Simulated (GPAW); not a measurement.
# 4,4'-bipyridine between two Pd chains: a series of junctions

Aim: how the conductance and the thermopower change along a series of junctions, 4,4'-bipyridine between two Pd chains.

Main program and level: GPAW 26.7.0; GPAW LCAO, PAW setups; Landauer transmission from Green's functions with principal layers (ASE), zero bias.

### 1. Set-up

The cell holds 34 atoms: 14 Pd, 2 N, 8 H and 10 C. Its edges and angles: a = 10.821 Å, b = 9.000 Å, c = 43.688 Å, α = 90.0°, β = 90.0°, γ = 90.0°. Regions: left lead, 7 atoms (7 Pd); channel, 20 atoms (2 N, 8 H and 10 C); right lead, 7 atoms (7 Pd). Vacuum lies along a and b. The structure is stacked along c, and the current runs across the ab planes.

### 2. Member of the series, box 10.8 × 9 Å, twist 0 degrees

The structure changes from member to member while basis and functional stay, so that the trend is less open to errors of the level than any single value.

run.py

```python
import json
import numpy as np
from ase import Atoms
from ase.transport.calculators import TransportCalculator
from gpaw import GPAW, FermiDirac
from gpaw.lcao.tools import get_lcao_hamiltonian
from scipy.linalg import eigh

# The junction with lead layers at both ends, along the third cell vector
device = Atoms(
    ['Pd', 'Pd', 'Pd', 'Pd', 'Pd', 'Pd', 'Pd', 'N', 'H', 'H', 'C', 'C', 'C', 'C', 'H', 'H', 'C', 'C', 'H', 'H', 'C', 'C', 'C', 'C', 'H', 'H', 'N', 'Pd', 'Pd', 'Pd', 'Pd', 'Pd', 'Pd', 'Pd'],
    positions=[
        [5.41051, 4.50000, 1.25000],
        [5.41051, 4.50000, 3.75000],
        [5.41051, 4.50000, 6.25000],
        [5.41051, 4.50000, 8.75000],
        [5.41051, 4.50000, 11.25000],
        [5.41051, 4.50000, 13.75000],
        [5.41051, 4.50000, 16.25000],
        [5.41052, 4.50000, 18.29000],
        [7.46816, 4.50708, 18.40632],
        [3.35287, 4.49291, 18.40633],
        [6.55770, 4.50183, 18.99889],
        [4.26333, 4.49817, 18.99889],
        [6.60841, 4.50000, 20.38438],
        [4.21262, 4.50001, 20.38438],
        [7.57103, 4.51210, 20.88546],
        [3.25000, 4.48790, 20.88546],
        [5.41052, 4.50000, 21.10878],
        [5.41052, 4.49999, 22.57928],
        [3.25000, 4.51209, 22.80260],
        [7.57103, 4.48789, 22.80260],
        [4.21262, 4.49998, 23.30368],
        [6.60841, 4.50000, 23.30368],
        [4.26333, 4.50183, 24.68917],
        [6.55770, 4.49816, 24.68917],
        [3.35287, 4.50709, 25.28174],
        [7.46816, 4.49292, 25.28174],
        [5.41052, 4.50000, 25.39806],
        [5.41051, 4.50000, 27.43806],
        [5.41051, 4.50000, 29.93806],
        [5.41051, 4.50000, 32.43806],
        [5.41051, 4.50000, 34.93806],
        [5.41051, 4.50000, 37.43806],
        [5.41051, 4.50000, 39.93806],
        [5.41051, 4.50000, 42.43806]],
    cell=[[10.82103, 0.0, 0.0], [0.0, 9.0, 0.0], [0.0, 0.0, 43.68806]],
    pbc=True)

# One principal layer of the lead: the first 5 atoms of the device
lead = Atoms(
    ['Pd', 'Pd', 'Pd', 'Pd', 'Pd'],
    positions=[
        [5.41051, 4.50000, 1.25000],
        [5.41051, 4.50000, 3.75000],
        [5.41051, 4.50000, 6.25000],
        [5.41051, 4.50000, 8.75000],
        [5.41051, 4.50000, 11.25000]],
    cell=[[10.82103, 0.0, 0.0], [0.0, 9.0, 0.0], [0.0, 0.0, 12.5]],
    pbc=True)

settings = dict(mode='lcao', basis='dzp', xc='PBE', h=0.18,
                occupations=FermiDirac(0.1), maxiter=250,
                mixer=dict(beta=0.1, nmaxold=8, weight=100.0),
                convergence=dict(density=0.0001))
energies = np.arange(-2, 2 + 1e-9, 0.05)
eta = 0.0001
n1, n2 = 1, 1
# k and -k transmit alike, so half of the mesh across the current serves
mesh = [(i, j) for i in range(n1) for j in range(n2) if (i, j) <= (-i % n1, -j % n2)]
weights = np.array([1 if (i, j) == (-i % n1, -j % n2) else 2 for i, j in mesh]) / (n1 * n2)


def ground_state(atoms, size, txt):
    atoms.calc = GPAW(kpts={'size': size, 'gamma': True}, symmetry={'tolerance': 1e-3}, txt=txt, **settings)
    atoms.get_potential_energy()
    return atoms.calc.get_fermi_level()


def blocks(atoms, fermi, points, nz, cells):
    """H - E_F S and S between cell 0 and the cells above it, at each point across the current."""
    kz = np.arange(nz) / nz
    calc = atoms.calc.fixed_density(kpts=[(*k, z) for k in points for z in kz], symmetry='off', txt=None)
    H, S = get_lcao_hamiltonian(calc)
    H = (H - fermi * S).reshape(len(H), len(points), nz, *S.shape[1:])
    S = S.reshape(H.shape[1:])
    phases = [np.exp(-2j * np.pi * kz * R) / nz for R in cells]
    return [(np.einsum('skzij,z->ksij', H, p), np.einsum('kzij,z->kij', S, p)) for p in phases]


def pair(a, b):
    return np.block([[a, b], [b.T.conj(), a]])


def count_channels(h, s, cells, nk=240):
    """Half the number of times that the lead's bands cross each energy, unfolded to its shortest repeat."""
    b = len(h) // cells
    bands = []
    for k in (np.arange(nk + 1) + 0.5) / nk:
        hk, sk = h[:b, :b].copy(), s[:b, :b].copy()
        for R in range(1, cells):
            phase, block = np.exp(2j * np.pi * k * R), slice(R * b, (R + 1) * b)
            hk += h[:b, block] * phase + (h[:b, block] * phase).T.conj()
            sk += s[:b, block] * phase + (s[:b, block] * phase).T.conj()
        w, u = eigh(sk)
        x = u[:, w > 1e-5] / w[w > 1e-5]**0.5  # drop near-dependent combinations
        bands.append(np.r_[eigh(x.T.conj() @ hk @ x, eigvals_only=True), [1e9] * (w <= 1e-5).sum()])
    below = np.array(bands)[:, :, None] < energies
    return (below[1:] != below[:-1]).sum((0, 1)) / 2


fermi_lead = ground_state(lead, (1, 1, 9), 'lead.txt')
fermi_device = ground_state(device, (1, 1, 2), 'device.txt')
T, channels, eigen, tail, misfit, shifts = [], [], [], 0.0, 0.0, []
for first in range(0, len(mesh), 96):
    points = [(i / n1, j / n2) for i, j in mesh[first:first + 96]]
    (H0k, S0k), (H1k, S1k), (H2k, _) = blocks(lead, fermi_lead, points, 5, range(3))
    [(Hk, Sk)] = blocks(device, fermi_device, points, 2, [0])
    tail = max(tail, abs(H2k).max())
    for H0, S0, H1, S1, H, S in zip(H0k, S0k, H1k, S1k, Hk, Sk):
        n = len(S0)
        # Shift the lead onto the potential of the device's first layer
        shift = ((H[:, 0, 0] - H0[:, 0, 0]) / S0[0, 0]).real.mean()
        shifts.append(shift)
        misfit = max(misfit, abs(H[:, :n, :n] - H0 - shift * S0).max())
        Tk, Ck, Ek = [], [], []
        for s in range(len(H)):
            t = s % len(H0)  # a lead without moments serves both spins
            h1, s1 = pair(H0[t] + shift * S0, H1[t] + shift * S1), pair(S0, S1)
            leads = dict(h1=h1, s1=s1, energies=energies, eta=eta, eta1=eta, eta2=eta)
            calc = TransportCalculator(h=H[s], s=S, eigenchannels=3, **leads)
            Tk.append(calc.get_transmission())
            Ek.append(np.sort(calc.eigenchannels_ne, axis=0)[::-1])
            Ck.append(count_channels(h1, s1, 10))
        T.append(Tk)
        channels.append(Ck)
        eigen.append(Ek)
T, channels = np.array(T), np.array(channels)
mean, open_channels = np.einsum('kse,k->se', T, weights), np.einsum('kse,k->se', channels, weights)

print(f'basis functions: device {len(S)}, principal layer {n}')
print(f'Fermi level: lead {fermi_lead:.4f} eV, device {fermi_device:.4f} eV; lead shifted by {np.mean(shifts):.4f} eV')
print(f'largest coupling past the next layer {tail:.2e} eV, largest misfit of the first layer {misfit:.3f} eV')
print('  E-E_F (eV)   ' + 'T (one spin)  channels')
for e, t, c in zip(energies, mean.T, open_channels.T):
    print(f'{e:10.3f}  ', *[f'{x:11.4e}' for x in t], *[f'{x:9.4f}' for x in c])

kT = 8.617333e-5 * 500
fine = np.linspace(energies[0], energies[-1], 4001)
both = np.exp(np.interp(fine, energies, np.log(np.maximum(mean.sum(0) * 2 / len(mean), 1e-30))))
fermi = lambda mu: 1 / (1 + np.exp(np.clip((fine - mu) / kT, -200, 200)))
slope = fermi(0) * (1 - fermi(0)) / kT
G = np.trapezoid(both * slope, fine) / 2
seebeck = -np.trapezoid(both * slope * fine, fine) / (2 * G * 500) * 1e6
print(f'conductance at 500 K: {G:.5g} G0 a cell; thermopower {seebeck:.4g} uV/K')
bias = [0.1, 0.2, 0.5, 1.0, 1.5, 2.0]
current = [38.74 * np.trapezoid(both * (fermi(V / 2) - fermi(-V / 2)), fine) for V in bias]
for V, I in zip(bias, current):
    print(f'current from the zero-bias T(E) at {V} V: {I:.5g} uA')
zero = abs(energies).argmin()
json.dump(dict(energies=energies.tolist(), T=mean.tolist(), channels=open_channels.tolist(), G=G, seebeck=seebeck,
               bias=bias, current=current, tail=tail, misfit=misfit, shift=np.mean(shifts), n_device=len(S), n_lead=n,
               fermi=[fermi_lead, fermi_device], energy=device.get_potential_energy(),
               moments=device.get_magnetic_moments().tolist(), mesh=mesh, weights=weights.tolist(),
               T_k=T[:, :, zero].tolist(), eigen=np.array(eigen[0]).tolist()), open('result.json', 'w'))
```

Launch:

```bash
$ OMP_NUM_THREADS=1 OPENBLAS_NUM_THREADS=1 python run.py
```

Log:

```text
basis functions: device 574, principal layer 135
Fermi level: lead -4.1932 eV, device -3.6413 eV; lead shifted by -0.0044 eV
largest coupling past the next layer 1.07e-04 eV, largest misfit of the first layer 0.164 eV
  E-E_F (eV)   T (one spin)  [channel counts left out]
    -2.000    3.7590e-02
    -1.950    3.6393e-02
    -1.900    3.5538e-02
    -1.850    3.5595e-02
    -1.800    3.6150e-02
    -1.750    3.7334e-02
    -1.700    3.9186e-02
    -1.650    4.1759e-02
    -1.600    4.5116e-02
    -1.550    4.9329e-02
    -1.500    5.4465e-02
    -1.450    6.0577e-02
    -1.400    6.7684e-02
    -1.350    7.5759e-02
    -1.300    8.4705e-02
    -1.250    9.4336e-02
[...]
1.650    1.3977e-04
     1.700    1.4468e-04
     1.750    1.4858e-04
     1.800    1.5309e-04
     1.850    1.5806e-04
     1.900    1.6352e-04
     1.950    1.6950e-04
     2.000    1.7607e-04
conductance at 500 K: 0.10458 G0 a cell; thermopower 55.13 uV/K
current from the zero-bias T(E) at 0.1 V: 0.79948 uA
current from the zero-bias T(E) at 0.2 V: 1.543 uA
current from the zero-bias T(E) at 0.5 V: 3.3881 uA
current from the zero-bias T(E) at 1.0 V: 5.9528 uA
current from the zero-bias T(E) at 1.5 V: 8.5053 uA
current from the zero-bias T(E) at 2.0 V: 11.25 uA
```

The job ended after 8.8 min (1 thread of AMD EPYC 7B13 (Zen 3), shared host; peak memory 2.8 GiB).

Numbers from this step:

- conductance: 0.1046 G₀
- largest coupling past the next principal layer: 1.07e-4 eV
- largest misfit of the first principal layer: 0.1645 eV
- shift that aligns the lead: -0.004422 eV
- basis functions of the junction: 574
- basis functions of a principal layer: 135
- transmission at the Fermi level (one spin): 0.1187

One spin. Table of transmission, zone mean by energy, zero at the Fermi level:

| energy (eV) | transmission, zone mean |
| --- | --- |
| -2.000 | 0.0376 |
| -1.800 | 0.0362 |
| -1.600 | 0.0451 |
| -1.400 | 0.0677 |
| -1.200 | 0.104 |
| -1.000 | 0.139 |
| -0.900 | 0.146 |
| -0.800 | 0.144 |
| -0.600 | 0.128 |
| -0.400 | 0.127 |
| -0.200 | 0.147 |
| -0.150 | 0.149 |
| 0.000 | 0.119 |
| 0.200 | 4.6e-4 |
| 0.400 | 1.8e-4 |
| 0.600 | 1.3e-4 |
| 0.800 | 1.2e-4 |
| 1.000 | 1.2e-4 |
| 1.200 | 1.2e-4 |
| 1.400 | 1.3e-4 |
| 1.600 | 1.4e-4 |
| 1.800 | 1.5e-4 |
| 2.000 | 1.8e-4 |

Not self-consistent under bias; the bias window is split evenly. Current through one cell, from the zero-bias transmission against bias:

```csv
bias (V),"current through one cell, from the zero-bias transmission (μA)"
0.100,0.799
0.200,1.54
0.500,3.39
1.000,5.95
1.500,8.51
2.000,11.3
```

The transmission of the three most open eigenchannels by energy, zero at the Fermi level:

```csv
energy (eV),channel 1,channel 2,channel 3
-2.00,0.0375,8.7e-5,2.7e-5
-1.90,0.0354,8.9e-5,2.6e-5
-1.80,0.0360,9.2e-5,2.6e-5
-1.70,0.0391,9.5e-5,2.8e-5
-1.55,0.0492,1.0e-4,3.5e-5
-1.45,0.0604,1.0e-4,4.1e-5
-1.35,0.0756,1.1e-4,5.0e-5
-1.25,0.0942,1.2e-4,5.9e-5
-1.15,0.114,1.3e-4,6.8e-5
-1.05,0.132,1.4e-4,7.5e-5
-0.90,0.146,2.0e-4,1.2e-4
-0.80,0.143,2.0e-4,7.2e-5
-0.70,0.135,2.8e-4,2.1e-4
-0.60,0.127,5.2e-4,2.4e-4
-0.50,0.124,1.6e-4,1.3e-4
-0.40,0.127,2.4e-4,1.2e-4
-0.25,0.142,4.2e-4,1.3e-4
-0.15,0.148,5.1e-4,1.3e-4
-0.05,0.136,5.7e-4,1.1e-4
0.00,0.118,6.0e-4,9.4e-5
0.05,0.0891,6.2e-4,6.8e-5
0.15,8.0e-4,9.4e-10,2.6e-12
0.25,3.1e-4,1.7e-12,0
0.40,1.8e-4,0,0
0.50,1.4e-4,0,0
0.60,1.3e-4,1.0e-12,0
0.70,1.2e-4,1.4e-12,0
0.80,1.2e-4,1.8e-12,0
0.90,1.1e-4,2.3e-12,0
1.05,1.2e-4,3.5e-12,0
1.15,1.2e-4,4.4e-12,0
1.25,1.2e-4,5.7e-12,0
1.35,1.2e-4,7.2e-12,0
1.45,1.3e-4,9.2e-12,0
1.55,1.3e-4,1.2e-11,0
1.70,1.4e-4,1.7e-11,0
1.80,1.5e-4,2.1e-11,0
1.90,1.6e-4,2.7e-11,0
2.00,1.8e-4,3.4e-11,0
```

Couplings past the next layer reach 1.1e-4 eV, small enough to drop; the matrix elements of the cell's first layer differ from the bulk lead's by up to 0.16 eV. That layer keeps its own values in the calculation, and only beyond it is the lead taken as perfect. The Fermi levels of lead and junction count from different zeros of potential, one for each periodic cell; with both set to zero, the small remaining shift is what aligns them. By hand: G = 0.1046 × 77.48 μS = 8.10 μS, a resistance of 123 kΩ; at 0.1 V a linear junction would pass 0.810 μA, and the integral over the bias window gives 0.799 μA.

### 3. Junction, box 10.8 × 9 Å: twist = 15

The cell differs from the one that the last finished run ended in (a 10.821 → 10.787 Å).

run.py, as its differences from that of step 2:

```diff
@@ -12,37 +12,37 @@
     positions=[
-        [5.41051, 4.50000, 1.25000],
-        [5.41051, 4.50000, 3.75000],
-        [5.41051, 4.50000, 6.25000],
-        [5.41051, 4.50000, 8.75000],
-        [5.41051, 4.50000, 11.25000],
-        [5.41051, 4.50000, 13.75000],
-        [5.41051, 4.50000, 16.25000],
-        [5.41052, 4.50000, 18.29000],
-        [7.46816, 4.50708, 18.40632],
-        [3.35287, 4.49291, 18.40633],
-        [6.55770, 4.50183, 18.99889],
-        [4.26333, 4.49817, 18.99889],
-        [6.60841, 4.50000, 20.38438],
-        [4.21262, 4.50001, 20.38438],
-        [7.57103, 4.51210, 20.88546],
-        [3.25000, 4.48790, 20.88546],
-        [5.41052, 4.50000, 21.10878],
-        [5.41052, 4.49999, 22.57928],
-        [3.25000, 4.51209, 22.80260],
-        [7.57103, 4.48789, 22.80260],
-        [4.21262, 4.49998, 23.30368],
-        [6.60841, 4.50000, 23.30368],
-        [4.26333, 4.50183, 24.68917],
-        [6.55770, 4.49816, 24.68917],
-        [3.35287, 4.50709, 25.28174],
-        [7.46816, 4.49292, 25.28174],
-        [5.41052, 4.50000, 25.39806],
-        [5.41051, 4.50000, 27.43806],
-        [5.41051, 4.50000, 29.93806],
-        [5.41051, 4.50000, 32.43806],
-        [5.41051, 4.50000, 34.93806],
-        [5.41051, 4.50000, 37.43806],
-        [5.41051, 4.50000, 39.93806],
-        [5.41051, 4.50000, 42.43806]],
-    cell=[[10.82103, 0.0, 0.0], [0.0, 9.0, 0.0], [0.0, 0.0, 43.68806]],
+        [5.39362, 4.50000, 1.25000],
+        [5.39362, 4.50000, 3.75000],
+        [5.39362, 4.50000, 6.25000],
+        [5.39362, 4.50000, 8.75000],
+        [5.39362, 4.50000, 11.25000],
+        [5.39362, 4.50000, 13.75000],
+        [5.39362, 4.50000, 16.25000],
+        [5.39362, 4.50000, 18.29000],
+        [7.43458, 4.23844, 18.40632],
+        [3.35265, 4.76155, 18.40633],
+        [6.53123, 4.35208, 18.99889],
+        [4.25601, 4.64792, 18.99889],
+        [6.58127, 4.34364, 20.38438],
+        [4.20597, 4.65636, 20.38438],
+        [7.53723, 4.22999, 20.88546],
+        [3.25001, 4.77000, 20.88546],
+        [5.39362, 4.50000, 21.10878],
+        [5.39362, 4.49999, 22.57928],
+        [3.25001, 4.22998, 22.80260],
+        [7.53723, 4.77000, 22.80260],
+        [4.20598, 4.34363, 23.30368],
+        [6.58127, 4.65635, 23.30368],
+        [4.25601, 4.35207, 24.68917],
+        [6.53123, 4.64792, 24.68917],
+        [3.35265, 4.23845, 25.28173],
+        [7.43458, 4.76155, 25.28174],
+        [5.39362, 4.50000, 25.39806],
+        [5.39362, 4.50000, 27.43806],
+        [5.39362, 4.50000, 29.93806],
+        [5.39362, 4.50000, 32.43806],
+        [5.39362, 4.50000, 34.93806],
+        [5.39362, 4.50000, 37.43806],
+        [5.39362, 4.50000, 39.93806],
+        [5.39362, 4.50000, 42.43806]],
+    cell=[[10.78723, 0.0, 0.0], [0.0, 9.0, 0.0], [0.0, 0.0, 43.68806]],
     pbc=True)
@@ -53,8 +53,8 @@
     positions=[
-        [5.41051, 4.50000, 1.25000],
-        [5.41051, 4.50000, 3.75000],
-        [5.41051, 4.50000, 6.25000],
-        [5.41051, 4.50000, 8.75000],
-        [5.41051, 4.50000, 11.25000]],
-    cell=[[10.82103, 0.0, 0.0], [0.0, 9.0, 0.0], [0.0, 0.0, 12.5]],
+        [5.39362, 4.50000, 1.25000],
+        [5.39362, 4.50000, 3.75000],
+        [5.39362, 4.50000, 6.25000],
+        [5.39362, 4.50000, 8.75000],
+        [5.39362, 4.50000, 11.25000]],
+    cell=[[10.78723, 0.0, 0.0], [0.0, 9.0, 0.0], [0.0, 0.0, 12.5]],
     pbc=True)
```

Log:

```text
basis functions: device 574, principal layer 135
Fermi level: lead -4.1904 eV, device -3.6354 eV; lead shifted by -0.0047 eV
largest coupling past the next layer 1.07e-04 eV, largest misfit of the first layer 0.165 eV
  E-E_F (eV)   T (one spin)  [channel counts left out]
    -2.000    3.4432e-02
    -1.950    3.3321e-02
    -1.900    3.2520e-02
    -1.850    3.2634e-02
    -1.800    3.3214e-02
    -1.750    3.4387e-02
    -1.700    3.6181e-02
    -1.650    3.8636e-02
    -1.600    4.1804e-02
    -1.550    4.5745e-02
    -1.500    5.0522e-02
    -1.450    5.6189e-02
    -1.400    6.2779e-02
    -1.350    7.0289e-02
    -1.300    7.8657e-02
    -1.250    8.7736e-02
[...]
1.650    5.1235e-05
     1.700    1.1847e-03
     1.750    2.0844e-04
     1.800    1.7734e-04
     1.850    1.7169e-04
     1.900    1.7375e-04
     1.950    1.8065e-04
     2.000    1.9309e-04
conductance at 500 K: 0.098746 G0 a cell; thermopower 55.22 uV/K
current from the zero-bias T(E) at 0.1 V: 0.75485 uA
current from the zero-bias T(E) at 0.2 V: 1.4565 uA
current from the zero-bias T(E) at 0.5 V: 3.1988 uA
current from the zero-bias T(E) at 1.0 V: 5.6226 uA
current from the zero-bias T(E) at 1.5 V: 8.0221 uA
current from the zero-bias T(E) at 2.0 V: 10.602 uA
```

Run time: 8.2 min. Hardware: 1 thread; peak memory 2.8 GiB.

Numbers from this step:

| Quantity | Value |
| --- | --- |
| conductance | 0.09875 G₀ |
| largest misfit of the first principal layer | 0.1651 eV |
| shift that aligns the lead | -0.004727 eV |
| transmission at the Fermi level (one spin) | 0.1121 |

One spin. The transmission, zone mean by energy, zero at the Fermi level:

```
energy (eV)  transmission, zone mean
      -2.00                   0.0344
      -1.85                   0.0326
      -1.70                   0.0362
      -1.60                   0.0418
      -1.45                   0.0562
      -1.30                   0.0787
      -1.15                    0.107
      -1.05                    0.124
      -0.90                    0.137
      -0.75                    0.132
      -0.60                    0.121
      -0.50                    0.117
      -0.35                    0.124
      -0.20                    0.139
      -0.15                    0.141
      -0.05                    0.129
       0.00                    0.112
       0.05                   0.0850
       0.20                   3.6e-4
       0.35                   1.6e-4
       0.50                   1.2e-4
       0.60                   1.0e-4
       0.75                   9.4e-5
       0.90                   9.2e-5
       1.05                   9.2e-5
       1.15                   9.3e-5
       1.30                   9.5e-5
       1.45                   9.6e-5
       1.60                   8.3e-5
       1.70                  0.00118
       1.85                   1.7e-4
       2.00                   1.9e-4
```

Not self-consistent under bias; the bias window is split evenly. Table of current through one cell, from the zero-bias transmission by bias:

| bias (V) | current through one cell, from the zero-bias transmission (μA) |
| --- | --- |
| 0.100 | 0.755 |
| 0.200 | 1.46 |
| 0.500 | 3.20 |
| 1.000 | 5.62 |
| 1.500 | 8.02 |
| 2.000 | 10.6 |

The transmission of the three most open eigenchannels by energy, zero at the Fermi level:

| energy (eV) | channel 1 | channel 2 | channel 3 |
| --- | --- | --- | --- |
| -2.00 | 0.0344 | 5.4e-5 | 2.3e-5 |
| -1.90 | 0.0324 | 5.6e-5 | 2.2e-5 |
| -1.80 | 0.0331 | 5.9e-5 | 2.3e-5 |
| -1.70 | 0.0361 | 6.2e-5 | 2.5e-5 |
| -1.55 | 0.0456 | 6.7e-5 | 3.1e-5 |
| -1.45 | 0.0561 | 7.0e-5 | 3.6e-5 |
| -1.35 | 0.0702 | 7.4e-5 | 4.4e-5 |
| -1.25 | 0.0876 | 7.9e-5 | 5.2e-5 |
| -1.15 | 0.107 | 8.6e-5 | 6.0e-5 |
| -1.05 | 0.124 | 9.8e-5 | 6.7e-5 |
| -0.90 | 0.137 | 1.8e-4 | 1.3e-4 |
| -0.80 | 0.135 | 1.7e-4 | 6.5e-5 |
| -0.70 | 0.127 | 2.5e-4 | 2.1e-4 |
| -0.60 | 0.120 | 5.9e-4 | 2.3e-4 |
| -0.50 | 0.117 | 2.7e-4 | 1.2e-4 |
| -0.40 | 0.120 | 1.7e-4 | 1.3e-4 |
| -0.25 | 0.134 | 3.0e-4 | 1.4e-4 |
| -0.15 | 0.140 | 3.7e-4 | 1.4e-4 |
| -0.05 | 0.128 | 4.1e-4 | 1.2e-4 |
| 0.00 | 0.112 | 4.3e-4 | 1.0e-4 |
| 0.05 | 0.0844 | 4.4e-4 | 7.7e-5 |
| 0.15 | 6.0e-4 | 8.6e-10 | 2.5e-12 |
| 0.25 | 2.5e-4 | 1.6e-12 | 0 |
| 0.40 | 1.4e-4 | 0 | 0 |
| 0.50 | 1.2e-4 | 1.0e-12 | 0 |
| 0.60 | 1.0e-4 | 1.3e-12 | 0 |
| 0.70 | 9.6e-5 | 1.6e-12 | 0 |
| 0.80 | 9.3e-5 | 2.1e-12 | 0 |
| 0.90 | 9.2e-5 | 2.6e-12 | 0 |
| 1.05 | 9.2e-5 | 3.5e-12 | 0 |
| 1.15 | 9.3e-5 | 4.3e-12 | 0 |
| 1.25 | 9.4e-5 | 5.2e-12 | 0 |
| 1.35 | 9.5e-5 | 6.1e-12 | 0 |
| 1.45 | 9.6e-5 | 6.9e-12 | 0 |
| 1.55 | 9.2e-5 | 6.3e-12 | 0 |
| 1.70 | 0.00118 | 1.2e-10 | 0 |
| 1.80 | 1.8e-4 | 3.7e-11 | 0 |
| 1.90 | 1.7e-4 | 4.0e-11 | 0 |
| 2.00 | 1.9e-4 | 5.2e-11 | 0 |

The conductance, 0.0987 G₀, lies 5.6 % below that of the member before.

(Continued in part 2 of 4.)

[Logs are printed without paths, hosts, clocks, repeated set-up lines and the standing remarks that a program may print on its own settings, such as how far it seeks lower states.]

[Hosts, paths, dates, database ids (printed as entryN), source tags and the programs' standing remarks are cut or masked in the printed files.]
